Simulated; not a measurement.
# Zn5Cd3S8 (Cd on 38 % of the Zn sites, one arrangement): spectral function in the small cell's zone, part 2 of 3

Aim: the bands of Zn5Cd3S8 (Cd on 38 % of the Zn sites, one arrangement) unfolded onto the small cell's zone, to see what the second element does to them. Spin–orbit coupling is left out of the bands unless a step names it.

DFT, LDA, plane-wave PAW, scalar-relativistic; PAW set soft_1.

So far, gap on the k-mesh (eV): step 2 (relaxation) 1.30.

The structure was built from a prototype and need not be the compound's stable phase.

## Step 3: Effective bands

The supercell folds the bands of 8 small cells together. Projecting each state on the small cell's wave vectors undoes that and gives the initial-state part of what angle-resolved photoemission maps, without matrix elements.

The input, input.yaml:

```yaml
crystal:
  lattice:
    - [0.0, 5.566875, 5.566875]
    - [5.566875, 0.0, 5.566875]
    - [5.566875, 5.566875, 0.0]
  atoms:
    - { symbol: Cd, position: [-0.0001557669, -0.002584128, -0.0001557669] }
    - { symbol: Cd, position: [-0.0001557669, -0.002584128, 0.5028956619] }
    - { symbol: Zn, position: [-0.0005262211, 0.5015786632, -0.0005262211] }
    - { symbol: Zn, position: [-3.87836e-05, 0.5005207198, 0.4997590319] }
    - { symbol: Cd, position: [0.5028956619, -0.002584128, -0.0001557669] }
    - { symbol: Zn, position: [0.5000422078, -0.0001266234, 0.5000422078] }
    - { symbol: Zn, position: [0.4997590319, 0.5005207198, -3.87836e-05] }
    - { symbol: Zn, position: [0.4997590319, 0.5005207198, 0.4997590319] }
    - { symbol: S, position: [0.1184772161, 0.1445683517, 0.1184772161] }
    - { symbol: S, position: [0.1375501261, 0.1374049618, 0.612522456] }
    - { symbol: S, position: [0.1306667477, 0.6073509538, 0.1306667477] }
    - { symbol: S, position: [0.1306667477, 0.6073509538, 0.6313155509] }
    - { symbol: S, position: [0.612522456, 0.1374049618, 0.1375501261] }
    - { symbol: S, position: [0.612522456, 0.1374049618, 0.612522456] }
    - { symbol: S, position: [0.6313155509, 0.6073509538, 0.1306667477] }
    - { symbol: S, position: [0.6246993045, 0.6259020864, 0.6246993045] }
kpoints:
  mp_grid: { grid: [4, 4, 4] }
scf:
  occupations: { method: fermi_dirac, width: 0.02 }
  n_extra_bands: 18
hamiltonian:
  xc: lda
  pseudopotentials: { kind: paw, paw: { folder: soft_1 }, xc_functional: pbe }
output:
  forces: true
  stress: true
  dos:
    projected: true
    de: 0.05
    e_range: [-30, 12]
    method: { smearing: { sigma: 0.1, scheme: gaussian } }
  eigenstates:
    kpoints:
      - [0.0, 0.0, 0.0]
      - [-0.1, -0.1, -0.1]
      - [-0.2, -0.2, -0.2]
      - [-0.3, -0.3, -0.3]
      - [-0.4, -0.4, -0.4]
      - [0.5, 0.5, 0.5]
      # [... 27 more points ...]
      - [0.125, 0.125, 0.25]
      - [0.0625, 0.0625, 0.125]
    e_range: [-7.0, 6.0]
    unfold: { supercell_matrix: [[2, 0, 0], [0, 2, 0], [0, 0, 2]] }
```

Launch:

```bash
$ dft run input.yaml --threads 4 --pin off --max-ram 11264MiB --backend cpu --events-out ev --progress --plain --runs-dir out
```

Numbers of over 12 decimals in the logs are rounded to 6 here.

What it wrote:

```text
[...]
Crystal: 16 atoms, lattice volume = 345.036 Å³
Basis set: ecut = 420 eV, 6735 PW (Γ)
Bands: 102, of which v1, the nominal top of the filled ones, is band 84 counted from 1 (83 counted from 0)
Symmetry: 6 space group operations
[...]
k-points: 13 of 64 (time reversal used)
[...]
SCF iter   1: F=—  HF=-47553.482193 eV  |F-HF|=—  |Δ(HF+E_count)|=         —  Δρ=3.05e-2  dr2=2.57e0  ethr=3.10e-3  ⟨swp⟩=6.8  Hψ=5775  notcnv=0  defer=46
[...]
SCF iter  11: F=-47552.662138 eV  HF=-47552.662138 eV  |F-HF|=1.83e-9  |Δ(HF+E_count)|=   1.02e-8  Δρ=2.42e-6  dr2=1.50e-8  ethr=5.95e-11  ⟨swp⟩=15.6  Hψ=7462  notcnv=0
SCF 1 converged in 11 iterations: F = -47552.662138 eV  dr2 = 1.50e-8
[...]
NSCF: frozen V_eff on 35 k-points
SCF converged after 11 iterations
Free energy (F): -47552.662138 eV
[...]
Internal energy: -47552.662138 eV  (E = F + TS)
E sigma→0 (E₀):  -47552.662138 eV
Fermi energy:    6.721611 eV
[...]
--- Forces (eV/Å), atoms counted from 1 ---
  atom   1  Cd    -0.00538241     0.00436887    -0.00538241
  atom   2  Cd    -0.00436887     0.00538241    -0.00538241
  atom   3  Zn    -0.00262960     0.00262960    -0.00262960
  atom   4  Zn     0.00238085    -0.00238085    -0.00267539
  atom   5  Cd    -0.00538241     0.00538241    -0.00436887
  atom   6  Zn     0.00076192    -0.00076192     0.00076192
  atom   7  Zn    -0.00267539    -0.00238085     0.00238085
  atom   8  Zn     0.00238085     0.00267539     0.00238085
  atom   9  S      0.00088480    -0.00088480     0.00088480
  atom  10  S      0.00237068    -0.00237068     0.00108971
  atom  11  S      0.00476631    -0.00084151     0.00476631
  atom  12  S      0.00084151    -0.00476631     0.00476631
  atom  13  S      0.00108971    -0.00237068     0.00237068
  atom  14  S      0.00237068    -0.00108971     0.00237068
  atom  15  S      0.00476631    -0.00476631     0.00084151
  atom  16  S     -0.00217119     0.00217119    -0.00217119
  max |Σ_I F_I| component: 3.77e-6 eV/Å
--- Stress (GPa, compression-positive) ---
       -3.580437      -0.113920       0.113920
       -0.113920      -3.580437      -0.113920
        0.113920      -0.113920      -3.580437
  P = ⅓ Tr σ = -3.5804 GPa (-35.804 kbar)
--- Band table (eV; the first three rows and the last of 13) ---
  k-point 0: bands = [... 80 lower, 5.2999, 5.9947, 6.0663, 6.0663, 7.3625, 8.7863, 8.9402, 8.9424, ... 14 higher]
  k-point 1: bands = [... 80 lower, 5.3196, 5.3550, 5.8916, 5.9434, 8.2389, 8.9321, 9.3948, 9.5474, ... 14 higher]
  k-point 2: bands = [... 80 lower, 5.5428, 5.5482, 5.6344, 5.7199, 8.8370, 8.9754, 9.7971, 9.9061, ... 14 higher]
  k-point 12: bands = [... 80 lower, 5.0608, 5.1941, 5.2177, 5.3833, 9.9466, 10.1006, 10.1054, 10.1488, ... 14 higher]
```

Elapsed: 45 s, on 4 threads of Intel Xeon Platinum 8259CL at 2.50GHz (Skylake/Cascade Lake), shared host; peak memory 1.7 GiB.

This step gave:

```yaml
pressure: -3.580 GPa
zero_of_energy: valence-band maximum
share_of_occupied_states_in_no_projected_shell: 0.0113 of the occupied states in the window
```

A(k,E), total over k along the path and E. Zero: valence-band maximum.

Ten even steps from '0' (0.02 eV⁻¹) to '9' (2.92 eV⁻¹), each cell a mean:
```
000024699610000000012333333589
000001100230000000032111112110
000000000013100000300010000000
000000000001332113111333100000
000000000002544333332101220000
211210000012013332100000022000
222233100020000100000000002200
000001300210000000000000000220
000000033200000000000000000023
000000011000000000000000000001
000000123100000000000000000123
011257799841000000000000134699
777632321355200000000013324331
211002200133631000012321132310
000012000013257543333101313100
000011000002212455311123121000
000120000000220000344321220000
000300000000021000011012200000
012100000000002222112232000000
131000000000001222333210000000
420000000000000111111100000000
765544444444456777777776544444
```
Columns: k along the path (Å⁻¹) from 0 to 3.70 (not evenly spaced); rows upwards: E (eV) from -6.04 to 6.24.

Peaks of A(k,E) at the labelled points: for each region the eleven nearest the zero at most, each over 6 % of that point's highest, and the highest may be left out; weight and spread sum the levels within three half widths or 0.3 eV, so near peaks share levels. Peaks of the spectral function:

| point | weight on | E (eV) | A (1/eV) | weight near the peak | rms spread of levels (eV) |
| --- | --- | --- | --- | --- | --- |
| L | total | -6.02 | 4.025 | 2.915 | 0.145 |
| L | total | -5.12 | 2.016 | 0.922 | 0.065 |
| L | total | -4.32 | 0.311 | 0.105 | 0.14 |
| L | total | -2.16 | 0.252 | 0.089 | 0.031 |
| L | total | -0.82 | 3.124 | 1.868 | 0.087 |
| L | total | 2.86 | 1.617 | 0.987 | 0.155 |
| Γ | total | -0.88 | 0.523 | 0.205 | 0.084 |
| Γ | total | -0.02 | 5.388 | 2.644 | 0.034 |
| Γ | total | 1.3 | 2.101 | 0.951 | 0 |
| Γ | total | 6.12 | 5.21 | 2.476 | 0.012 |
| X | total | -6 | 3.907 | 3.094 | 0.154 |
| X | total | -5.1 | 0.525 | 0.407 | 0.188 |
| X | total | -4.68 | 0.905 | 0.976 | 0.268 |
| X | total | -4.32 | 1.378 | 0.865 | 0.178 |
| X | total | -2.18 | 3.862 | 1.897 | 0.033 |
| X | total | -0.82 | 0.267 | 0.118 | 0.083 |
| X | total | 3.26 | 1.902 | 0.921 | 0.111 |
| X | total | 3.86 | 1.658 | 0.938 | 0.102 |
| U | total | -4.56 | 1.862 | 0.906 | 0.109 |
| U | total | -3.72 | 0.386 | 0.14 | 0.19 |
| U | total | -3 | 2.039 | 0.926 | 0 |
| U | total | -1.8 | 1.826 | 0.924 | 0.079 |
| U | total | -1.06 | 0.316 | 0.149 | 0.152 |
| U | total | 3.56 | 0.58 | 0.88 | 0.219 |
| U | total | 3.98 | 1.499 | 0.82 | 0.145 |
| U | total | 5.42 | 1.546 | 0.805 | 0.116 |
| U | total | 6.16 | 0.457 | 0.267 | 0.194 |
| K | total | -4.74 | 0.93 | 0.882 | 0.154 |
| K | total | -4.46 | 1.5 | 0.95 | 0.183 |
| K | total | -3 | 2.032 | 0.923 | 0 |
| K | total | -1.74 | 1.84 | 0.953 | 0.084 |
| K | total | 3.88 | 1.842 | 0.948 | 0.139 |
| K | total | 5.38 | 1.458 | 0.747 | 0.093 |

Edge weights, by row:

| state (among the solved points) | E (eV) | k1 | k2 | k3 | weight |
| --- | --- | --- | --- | --- | --- |
| valence top | 0 | 0 | 0 | 0 | 0.875 |
| valence top | 0 | 0 | 0.5 | 0 | 0.068 |
| valence top | 0 | 0.5 | 0 | 0 | 0.01 |
| valence top | 0 | 0 | 0 | 0.5 | 0.01 |
| conduction bottom | 1.296 | 0 | 0 | 0 | 0.951 |
| conduction bottom | 1.296 | 0 | 0.5 | 0 | 0.028 |

The DOS has structure finer than the step of the table below, so its rows give means over 1 eV, whole bins alone (the curve runs from -14.6 to 6.28 eV). Peaks (eV: height): total -12.0: 31.7, -7.4: 61.1, -6.3: 96.6, -6.0: 94.1; Zn 3d -6.3: 88.6, -6.0: 90.3; S 3p -2.4: 15.6, -2.0: 14.9, -1.4: 14.4, -1.1: 14.3; Cd 4d -7.4: 56.5; S 3s -11.9: 27.2.

* holds the states left over by the projection beside any projected weight of its own, shared among the starred shells. Table of DOS by E, zero at the valence-band maximum; means over each step; 7 of 9 lines; values in states/eV/cell:

| E (eV) | total | Zn 3d | S 3p | Cd 4d | S 3s | Zn 4s | Cd 5s |
| --- | --- | --- | --- | --- | --- | --- | --- |
| -14 | 0 | 0 | 0 | 0 | 0 | 0 | 0 |
| -13 | 1.72 | 0.0103 | 0.00838 | 0.0232 | 1.21 | 0.334 | 0.128 |
| -12 | 14.3 | 0.440 | 0.0521 | 0.514 | 12.0 | 0.729 | 0.449 |
| -11 | 0 | 0 | 0 | 0 | 0 | 0 | 0 |
| -10 | 0 | 0 | 0 | 0 | 0 | 0 | 0 |
| -9 | 0 | 0 | 0 | 0 | 0 | 0 | 0 |
| -8 | 13.0 | 0.170 | 0.815 | 11.8 | 0.0575 | 0.0619 | 0.0267 |
| -7 | 18.1 | 1.46 | 0.650 | 15.7 | 0.195 | 0.0787 | 0.0354 |
| -6 | 48.9 | 45.6 | 1.83 | 0.640 | 0.354 | 0.283 | 0.153 |
| -5 | 4.91 | 0.276 | 3.10 | 0.0903 | 0.138 | 1.04 | 0.199 |
| -4 | 7.21 | 0.546 | 4.31 | 0.204 | 0.361 | 0.772 | 0.910 |
| -3 | 6.72 | 0.372 | 5.19 | 0.179 | 0.266 | 0.238 | 0.234 |
| -2 | 14.4 | 0.556 | 12.4 | 0.307 | 0.175 | 0.162 | 0.162 |
| -1 | 12.6 | 0.437 | 11.2 | 0.371 | 0.0774 | 0.0582 | 0.0699 |
| 0 | 2.15 | 0.0634 | 1.95 | 0.0927 | 0.00134 | 6.4e-4 | 4.4e-4 |
| 1 | 0.0309 | 0 | 8.0e-5 | 0 | 0.0108 | 0.0128 | 0.00668 |
| 2 | 0.337 | 9.1e-4 | 0.0701 | 5.7e-4 | 0.0750 | 0.123 | 0.0539 |
| 3 | 3.55 | 0.00573 | 0.682 | 0.00358 | 0.360 | 0.980 | 0.570 |
| 4 | 10.6 | 0.0169 | 1.92 | 0.0126 | 0.417 | 2.07 | 1.58 |
| 5 | 8.15 | 0.0102 | 1.29 | 0.00948 | 0.0872 | 1.16 | 0.721 |

This run's widths, added to any smearing of the DOS itself: Gaussian 0.6 eV, Lorentzian 0.2 eV plus 0.03 an eV of depth. Table of intensity by binding energy, zero at the valence-band maximum; values in % of the maximum within 13 eV:

| binding energy (eV) | 21.2 eV | 60 eV | 100 eV | 1486.7 eV | 5414.7 eV |
| --- | --- | --- | --- | --- | --- |
| -1.0 | 1.13 | 0.383 | 0.278 | 0.410 | 0.365 |
| -0.5 | 2.35 | 0.611 | 0.453 | 0.665 | 0.588 |
| 0.0 | 9.18 | 1.77 | 1.33 | 1.97 | 1.72 |
| 0.5 | 24.2 | 4.22 | 3.28 | 4.75 | 4.18 |
| 1.0 | 39.2 | 6.51 | 5.34 | 7.46 | 6.70 |
| 1.5 | 43.4 | 7.07 | 6.07 | 8.17 | 7.40 |
| 2.0 | 42.3 | 7.03 | 6.07 | 8.22 | 7.73 |
| 2.5 | 34.7 | 6.20 | 5.33 | 7.32 | 7.26 |
| 3.0 | 21.5 | 4.63 | 3.92 | 5.54 | 5.96 |
| 3.5 | 14.6 | 4.25 | 3.53 | 5.21 | 6.37 |
| 4.0 | 18.6 | 5.65 | 4.85 | 7.00 | 9.04 |
| 4.5 | 22.5 | 7.29 | 6.55 | 8.84 | 10.9 |
| 5.0 | 16.8 | 9.18 | 8.99 | 9.71 | 8.50 |
| 5.5 | 26.4 | 27.7 | 30.9 | 26.5 | 14.8 |
| 6.0 | 70.7 | 79.7 | 92.2 | 75.3 | 38.2 |
| 6.5 | 62.9 | 68.8 | 70.3 | 65.3 | 37.3 |
| 7.0 | 63.4 | 64.7 | 20.4 | 64.0 | 58.5 |
| 7.5 | 98.8 | 98.7 | 11.7 | 98.7 | 98.9 |
| 8.0 | 44.9 | 44.5 | 5.38 | 44.6 | 44.7 |
| 8.5 | 11.4 | 11.3 | 2.18 | 11.4 | 11.3 |
| 9.0 | 4.70 | 4.71 | 1.29 | 4.82 | 4.81 |
| 9.5 | 2.70 | 2.74 | 0.918 | 2.93 | 3.11 |
| 10.0 | 1.79 | 1.90 | 0.736 | 2.21 | 2.67 |
| 10.5 | 1.29 | 1.53 | 0.689 | 2.12 | 3.10 |
| 11.0 | - | 1.65 | 0.890 | 3.05 | 5.58 |
| 11.5 | - | 3.21 | 2.08 | 8.04 | 17.0 |
| 12.0 | - | 5.74 | 3.93 | 16.0 | 35.3 |
| 12.5 | - | 3.89 | 2.67 | 11.2 | 25.1 |
| 13.0 | - | 1.58 | 1.06 | 4.27 | 9.49 |
| 13.5 | - | 0.764 | 0.469 | 1.70 | 3.47 |
| 14.0 | - | 0.502 | 0.291 | 0.946 | 1.77 |
| 14.5 | - | 0.382 | 0.215 | 0.645 | 1.12 |

Maxima picked by a test of local sharpness, so broad peaks and shoulders can be missing; peaks within 0.45 eV of a curve's cut are left out. Valence peaks, by row:

| photon energy (eV) | binding energy (eV) | height (% of the maximum within 13 eV) | main shell | its share (%) |
| --- | --- | --- | --- | --- |
| 21.2 | 7.445 | 100 | Cd 4d | 91.2 |
| 21.2 | 6.195 | 77.93 | Zn 3d | 81.6 |
| 21.2 | 4.445 | 22.64 | S 3p | 79.95 |
| 21.2 | 1.545 | 43.47 | S 3p | 93.59 |
| 60 | 12.04 | 5.799 | S 3s | 50.07 |
| 60 | 7.445 | 100 | Cd 4d | 94.16 |
| 60 | 6.195 | 87.2 | Zn 3d | 89.92 |
| 100 | 6.145 | 100 | Zn 3d | 98.79 |
| 1487 | 12.04 | 16.22 | S 3s | 79.57 |
| 1487 | 7.445 | 100 | Cd 4d | 94.03 |
| 1487 | 6.195 | 82.32 | Zn 3d | 88.47 |
| 5415 | 12.09 | 35.93 | S 3s | 87.08 |
| 5415 | 7.445 | 100 | Cd 4d | 96.02 |
| 5415 | 6.195 | 42.05 | Zn 3d | 74.02 |
| 5415 | 4.445 | 10.98 | Zn 4s | 27.39 |

Shapes are the site's partial DOS without matrix elements, which overweights lines from ligand s bands. Table of intensity by emission energy less the core level's binding energy, zero at the valence-band maximum; read off at these points; values in % of the unpolarised maximum:

| emission energy less the core level's binding energy (eV) | Zn L-alpha | S K-beta | S L2,3 |
| --- | --- | --- | --- |
| -14.50 | 0.345 | 0.349 | 1.26 |
| -14.00 | 0.406 | 0.394 | 2.07 |
| -13.50 | 0.500 | 0.458 | 4.08 |
| -13.00 | 0.673 | 0.572 | 12.5 |
| -12.50 | 1.05 | 0.772 | 47.0 |
| -12.00 | 1.46 | 0.880 | 98.3 |
| -11.50 | 1.22 | 0.808 | 23.7 |
| -11.00 | 1.10 | 0.839 | 6.14 |
| -10.50 | 1.22 | 0.962 | 2.80 |
| -10.00 | 1.50 | 1.16 | 1.61 |
| -9.50 | 1.95 | 1.48 | 1.06 |
| -9.00 | 2.68 | 2.04 | 0.774 |
| -8.50 | 3.96 | 3.27 | 0.632 |
| -8.00 | 6.54 | 6.97 | 0.731 |
| -7.50 | 12.3 | 12.0 | 2.53 |
| -7.00 | 26.6 | 10.2 | 1.40 |
| -6.50 | 72.8 | 15.3 | 0.886 |
| -6.12 | 99.5 | 17.4 | 2.98 |
| -6.00 | 92.9 | 16.1 | 4.07 |
| -5.50 | 38.7 | 14.0 | 1.09 |
| -5.00 | 15.4 | 27.1 | 1.04 |
| -4.50 | 8.85 | 44.6 | 2.75 |
| -4.00 | 5.87 | 40.6 | 3.05 |
| -3.50 | 4.12 | 36.7 | 2.81 |
| -3.00 | 3.29 | 52.9 | 1.80 |
| -2.50 | 2.99 | 80.8 | 2.03 |
| -2.00 | 2.72 | 97.6 | 1.36 |
| -1.50 | 2.44 | 99.9 | 0.801 |
| -1.00 | 2.02 | 89.6 | 0.979 |
| -0.50 | 1.41 | 57.7 | 0.194 |
| 0.00 | 0.909 | 26.3 | 0.0848 |
| 0.50 | 0.630 | 10.4 | 0.0638 |
| 1.00 | 0.501 | 5.76 | 0.0554 |

Sums over each group's atoms; left-over states aren't shared out by site. Site centres, by row:

| group | element | shell | occupied states | centre of occupied part (eV) | centre up to the window's top (eV) |
| --- | --- | --- | --- | --- | --- |
| Cd1 | Cd | 5s | 2.367 | -6.028 | -0.1928 |
| Cd1 | Cd | 4d | 29.92 | -7.303 | -7.29 |
| Zn3 | Zn | 4s | 0.747 | -6.806 | -0.4579 |
| Zn3 | Zn | 3d | 9.979 | -6.056 | -6.046 |
| Zn4 | Zn | 4s | 2.267 | -6.632 | -0.4523 |
| Zn4 | Zn | 3d | 29.94 | -6.082 | -6.074 |
| Zn6 | Zn | 4s | 0.7468 | -6.806 | -0.4643 |
| Zn6 | Zn | 3d | 9.979 | -6.055 | -6.046 |
| S9 | S | 3s | 1.856 | -11.14 | -10.2 |
| S9 | S | 3p | 5.19 | -2.469 | -1.792 |
| S10 | S | 3s | 5.571 | -11.25 | -10.31 |
| S10 | S | 3p | 15.56 | -2.569 | -1.872 |
| S11 | S | 3s | 5.578 | -11.33 | -10.4 |
| S11 | S | 3p | 15.55 | -2.633 | -1.912 |
| S16 | S | 3s | 1.864 | -11.38 | -10.47 |
| S16 | S | 3p | 5.18 | -2.65 | -1.906 |

(Continued in part 3 of 3.)

[Logs are printed without paths, hosts, clocks, repeated set-up lines and the standing remarks that a program may print on its own settings, such as how far it seeks lower states.]

[Hosts, paths, dates, database ids (printed as entryN), source tags and the programs' standing remarks are cut or masked in the printed files.]

[Maps of the electrostatic potential energy from the program leave out the sawtooth potential of an applied field or a dipole correction, so their vacuum need not be flat; work functions include it.]
